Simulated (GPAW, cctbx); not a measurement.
## LiCu3S3: deformation density and structure factors from DFT

Aim: compute the bonding part of the density of LiCu3S3, find which reflections carry it, and see how it biases an ordinary refinement.

The cell comes from substitution in a known structure type and wasn't matched to any measured phase. All numbers below are calculated.

## 1. Find the equilibrium geometry

The density hangs on the geometry, so cell and atoms are relaxed first, with the symmetry held. The cutoff is set higher than for the density because stress converges slowly with plane waves.

Settings: GPAW 26.7.0, PBE, 670 eV, 3×3×3 k-points, Fermi–Dirac width 0.05 eV, BFGS to 0.03 eV/Å.

```text
cell
1.0
     4.855000000    0.000000000    0.000000000
     0.000000000    4.855000000    0.000000000
     0.000000000    0.000000000    4.855000000
Cu S Li
3 3 1
Direct
0.500000000 0.000000000 0.000000000
0.000000000 0.000000000 0.500000000
0.000000000 0.500000000 0.000000000
0.000000000 0.500000000 0.500000000
0.500000000 0.500000000 0.000000000
0.500000000 0.000000000 0.500000000
0.500000000 0.500000000 0.500000000
```

```console
$ OMP_NUM_THREADS=1 mpirun -n 4 gpaw python run.py > gpaw.log
```

```text
BFGS:    0      -26.957247        0.312159
BFGS:    1      -26.961172        0.299164
BFGS:    2      -26.992951        0.020848
cell  4.7813 4.7813 4.7813  90.00 90.00 90.00
volume 109.302 A^3, largest force 0.000 eV/A, largest stress 0.21 GPa
```

After 2 steps the volume has changed by -4.5 % and the energy by -0.036 eV; the largest stress left is 0.21 GPa. It took 19 s on 4 cores of Arm Neoverse V1 (shared host), peak memory 0.92 GiB.

Relaxed structure: Pm-3m (no. 221), a = 4.7813 Å, b = 4.7813 Å, c = 4.7813 Å, α = 90.00°, β = 90.00°, γ = 90.00°.

| atom | mult. | x | y | z |
| --- | --- | --- | --- | --- |
| Cu1 | 3 | 1/2 | 0 | 0 |
| S1 | 3 | 0 | 1/2 | 1/2 |
| Li1 | 1 | 1/2 | 1/2 | 1/2 |

## 2. The all-electron density

X-rays see the whole electron density, so the PAW density is rebuilt with its core regions. Subtracting spherical free atoms from the same code cancels the cores and leaves the deformation density Δρ, the part due to bonding.

Settings: PBE, 550 eV, 4×4×4 k-points, Fermi–Dirac width 0.05 eV; primitive cell of 7 atoms.

```console
$ OMP_NUM_THREADS=1 mpirun -n 4 gpaw python run.py > gpaw.log
```

```text
|iter:   1|       0s |  -32.811445 | +0.44 |       |
|iter:   2|       1s |  -30.063141 | -0.85 | -0.93 |
|iter:   3|       1s |  -26.845444 | -0.62 | -1.07 |
...
|iter:   9|       6s |  -26.633924c| -6.45 | -4.02c|
|iter:  10|       7s |  -26.633930c| -7.39 | -4.38c|
|iter:  11|       7s |  -26.633928c| -7.76c| -4.98c|
```

```text
grid (54, 54, 54)  electrons 138.000  moved by bonding 1.170 e
deformation density beyond 0.5 A of the nuclei: max 0.130, min -0.326 e/A^3
atom        x       y       z   Voronoi charge  moment
Cu1    0.5000  0.0000  0.0000      0.270       0.00
Cu2    0.0000  0.0000  0.5000      0.270       0.00
Cu3    0.0000  0.5000  0.0000      0.270       0.00
S 4    0.0000  0.5000  0.5000     -0.251       0.00
S 5    0.5000  0.5000  0.0000     -0.251       0.00
S 6    0.5000  0.0000  0.5000     -0.251       0.00
Li7    0.5000  0.5000  0.5000     -0.058       0.00
mean inner potential of superposed free atoms 15.622 V
total magnetic moment 0.000 muB
```

Deformation density in a plane through the shortest contact of the Cu atom at the origin, in 0.01 e/Å³ (clipped at ±99); x from -1.6 to 4.0 Å, y from 2.4 down to -2.4 Å:

```text
  1   6  12   7   .   .  12   9   4   1   .   .   0   2   7  12
  1   4   7   4   .  -3   7   6   2   0   0   .   0   1   4   8
  0   1   3   3   2   3   3   2   1   0   1   1   1   0   1   3
  1   0   1   3   5   5   2   1   1   2   5   6   3   1   1   2
  3   2   0  -3  -7  -5  -1   1   2   4  10  12   6   3   1  -1
  3   4  -2  -7   .  -4  -7   2   4   2   2   .   2   4   4  -4
  2   6  -5 -42   .   . -20   2   6  -2   .   .  -5   3   5  -8
  3   4  -2  -7   .  -4  -7   2   4   2   2   .   2   4   4  -4
  3   2   0  -3  -7  -5  -1   1   2   4  10  12   6   3   1  -1
  1   0   1   3   5   5   2   1   1   2   5   6   3   1   1   2
  0   1   3   3   2   3   3   2   1   0   1   1   1   0   1   3
  1   4   7   4   .  -3   7   6   2   0   0   .   0   1   4   8
  1   6  12   7   .   .  12   9   4   1   .   .   0   2   7  12
```

Atoms in or within 0.15 Å of the plane: Cu (0.0, 0.0), S (2.4, 0.0), S (0.0, 2.4), S (0.0, -2.4), Li (2.4, 2.4), Li (2.4, -2.4) Å. Dots mark points within about 0.45 Å of a nucleus; large values next to them are atomic features.

S gains most (-0.25 e) and Cu loses most (+0.27 e); S is the most electronegative element, but the order of the others doesn't follow electronegativity. Such charges fall far short of formal ones, since overlapping free atoms already put density on their neighbours. Along the shortest contact from the Cu atom at the map's origin, Cu–S at 2.39 Å, Δρ is +0.06 e/Å³ at the midpoint and highest, +0.06, 1.31 Å from Cu (points within 0.5 Å of a nucleus left out): a modest build-up. At the midpoints of other shortest contacts it is +0.06 (S–Li, 2.39 Å) and 0.00 (Cu–Cu, 3.38 Å) e/Å³. Point values carry grid noise of about 0.01 e/Å³. The run needed 11 iterations, 13 s.

## 3. Structure factors

The Fourier components of Δρ, added to those of the free atoms, give the static X-ray structure factors; the Mott–Bethe relation turns them into the Fourier components V of the potential that fast electrons feel.

```text
static structure factors of the conventional cell: F in electrons, V (Mott-Bethe) in volts
   h  k  l      d  |F| table  |F| free   |F| DFT   change   |V| free  |V| DFT  change %
   0  1  0  4.7813    10.727    10.687    10.142   -0.545     0.658    0.136    -79.3
   0  1  1  3.3809    36.174    36.099    36.011   -0.088     2.829    2.870      1.5
   1  1  1  2.7605    39.582    39.136    38.496   -0.639     0.915    1.120     22.3
   0  2  0  2.3906   103.936   103.528   103.273   -0.254     8.262    8.323      0.7
   0  2  1  2.1383    10.354    10.175    10.092   -0.083     0.034    0.018    -47.3
   1  2  1  1.9520    29.662    29.524    29.475   -0.048     1.993    2.001      0.4
   0  2  2  1.6904    88.912    88.525    88.089   -0.436     5.929    5.981      0.9
   1  2  2  1.5938     9.069     8.942     8.996    0.054     0.113    0.107     -5.1
   0  3  0  1.5938     9.069     8.942     8.794   -0.148     0.113    0.128     13.9
   0  3  1  1.5120    25.960    25.871    25.658   -0.213     1.546    1.567      1.3
   1  3  1  1.4416    30.875    30.576    30.572   -0.004     0.996    0.996      0.0
   2  2  2  1.3802    79.225    78.992    78.712   -0.281     4.714    4.736      0.5
   0  3  2  1.3261     7.826     7.776     7.770   -0.006     0.164    0.164      0.3
   1  3  2  1.2779    23.426    23.383    23.315   -0.068     1.275    1.279      0.4
```

The largest X-ray change is -0.64 e on 111, 1.6 % of |F|. For electrons V goes as (Z − F)/g², so a change of F counts against Z − F, which is small at low angle and wherever the atoms' terms cancel: |V| of 010 moves by -79.3 % (0.66 to 0.14 V) against -5.1 % in |F|. These compare absolute values; so weak a component may also change sign. The last three rows still change by up to 0.28 e; the table stops while the angles are still low. The tabulated Hartree–Fock atoms differ from the free DFT atoms by up to 0.45 e, so the choice of reference atom matters too.

## 4. The functional ladder

The same geometry is run with other functionals, to see whether the bonding signal is larger than the spread between approximations. Free atoms are LDA for LDA and PBE otherwise; meta-GGAs and hybrids keep PBE cores. Any other changed setting is in the row's label.

| run | ΔF 111 (e) | ΔF 010 (e) | ΔF 022 (e) | q(S) (e) | moved (e) | time |
| --- | --- | --- | --- | --- | --- | --- |
| PBE | -0.639 | -0.545 | -0.436 | -0.251 | 1.170 | 13 s |
| LDA | -0.600 | -0.527 | -0.444 | -0.228 | 1.116 | 12 s |
| r2SCAN | -0.619 | -0.569 | -0.405 | -0.281 | 1.307 | 84 s |

At the base's settings ΔF(111) spans -0.639 to -0.600 e, a spread of 6 % of the PBE value; over the three listed reflections the spread is at most 9 %, so sign and size hold across the functionals. Times are from shared hosts.

## 5. Refining ordinary atoms against data with bonding

Routine crystallography fits spherical atoms. To see the bias, intensities are simulated from tabulated atoms plus the DFT change ΔF, so that bonding alone can misfit (3742 reflections of the full sphere, merged to the counts below, to 0.5 Å, 1 % proportional noise plus counting noise, assumed isotropic U as listed, Δρ smeared by the mean U) and refined with cctbx over different ranges.

| range | data | R1 | GooF | U Cu1 (true 0.0065) | U S1 (true 0.0079) | U Li1 (true 0.0113) | largest shift (Å) | Δρ max, min (e/Å³) |
| --- | --- | --- | --- | --- | --- | --- | --- | --- |
| all data | 128 | 0.0043 | 1.43 | 0.0064 | 0.0078 | 0.0115 | 0.0000 | 0.14, -0.29 |
| low resolution, d > 0.84 | 34 | 0.0041 | 1.87 | 0.0061 | 0.0075 | 0.0110 | 0.0000 | 0.13, -0.12 |
| high order, d < 0.75 | 83 | 0.0044 | 1.11 | 0.0065 | 0.0079 | 0.0114 | 0.0000 | 0.08, -0.16 |
| occupancies free, d > 0.7 | 54 | 0.0036 | 1.68 | 0.0063 | 0.0079 | 0.0121 | 0.0000 | 0.12, -0.12 |

With all data GooF is 1.43, so the misfit of spherical atoms stands above the noise; the top residual peak lies 0.84 Å from S and 1.55 Å from Li. U of Cu1 is off by -6 % at low resolution and by +0 % from high-order data, where mostly the cores scatter (GooF 1.11). Symmetry fixes every coordinate, so the shifts are zero by construction. With Cu1 held at 1 and the scale free, the other occupancies refine to S1 1.004(0.003) and Li1 1.016(0.027), within three s.u. of full.

## 6. Answer

Bonding moves 1.17 e in the primitive cell of LiCu3S3 and changes the structure factors of the conventional cell in the table above by at most 0.64 e (111, 1.6 %), and among reflections above 2 % of the strongest by up to 5.1 % (010). The shortest bond, Cu–S, has Δρ = +0.06 e/Å³ at its midpoint. At the base's settings ΔF(111) spans -0.639 to -0.600 e, a spread of 6 % of the PBE value; over the three listed reflections the spread is at most 9 %, so sign and size hold across the functionals. With all data GooF is 1.43, so the misfit of spherical atoms stands above the noise. Limits: static density, frozen cores, no spin–orbit coupling; no Hubbard U on Cu.

[Outputs are excerpts: Python notices, other lines and further rows are left out; steps that failed or that the build refused (PBEsol, TPSS) are not shown.]

[Logs are printed without paths, hosts, clocks, repeated set-up lines and the standing remarks that a program may print on its own settings, such as how far it seeks lower states.]
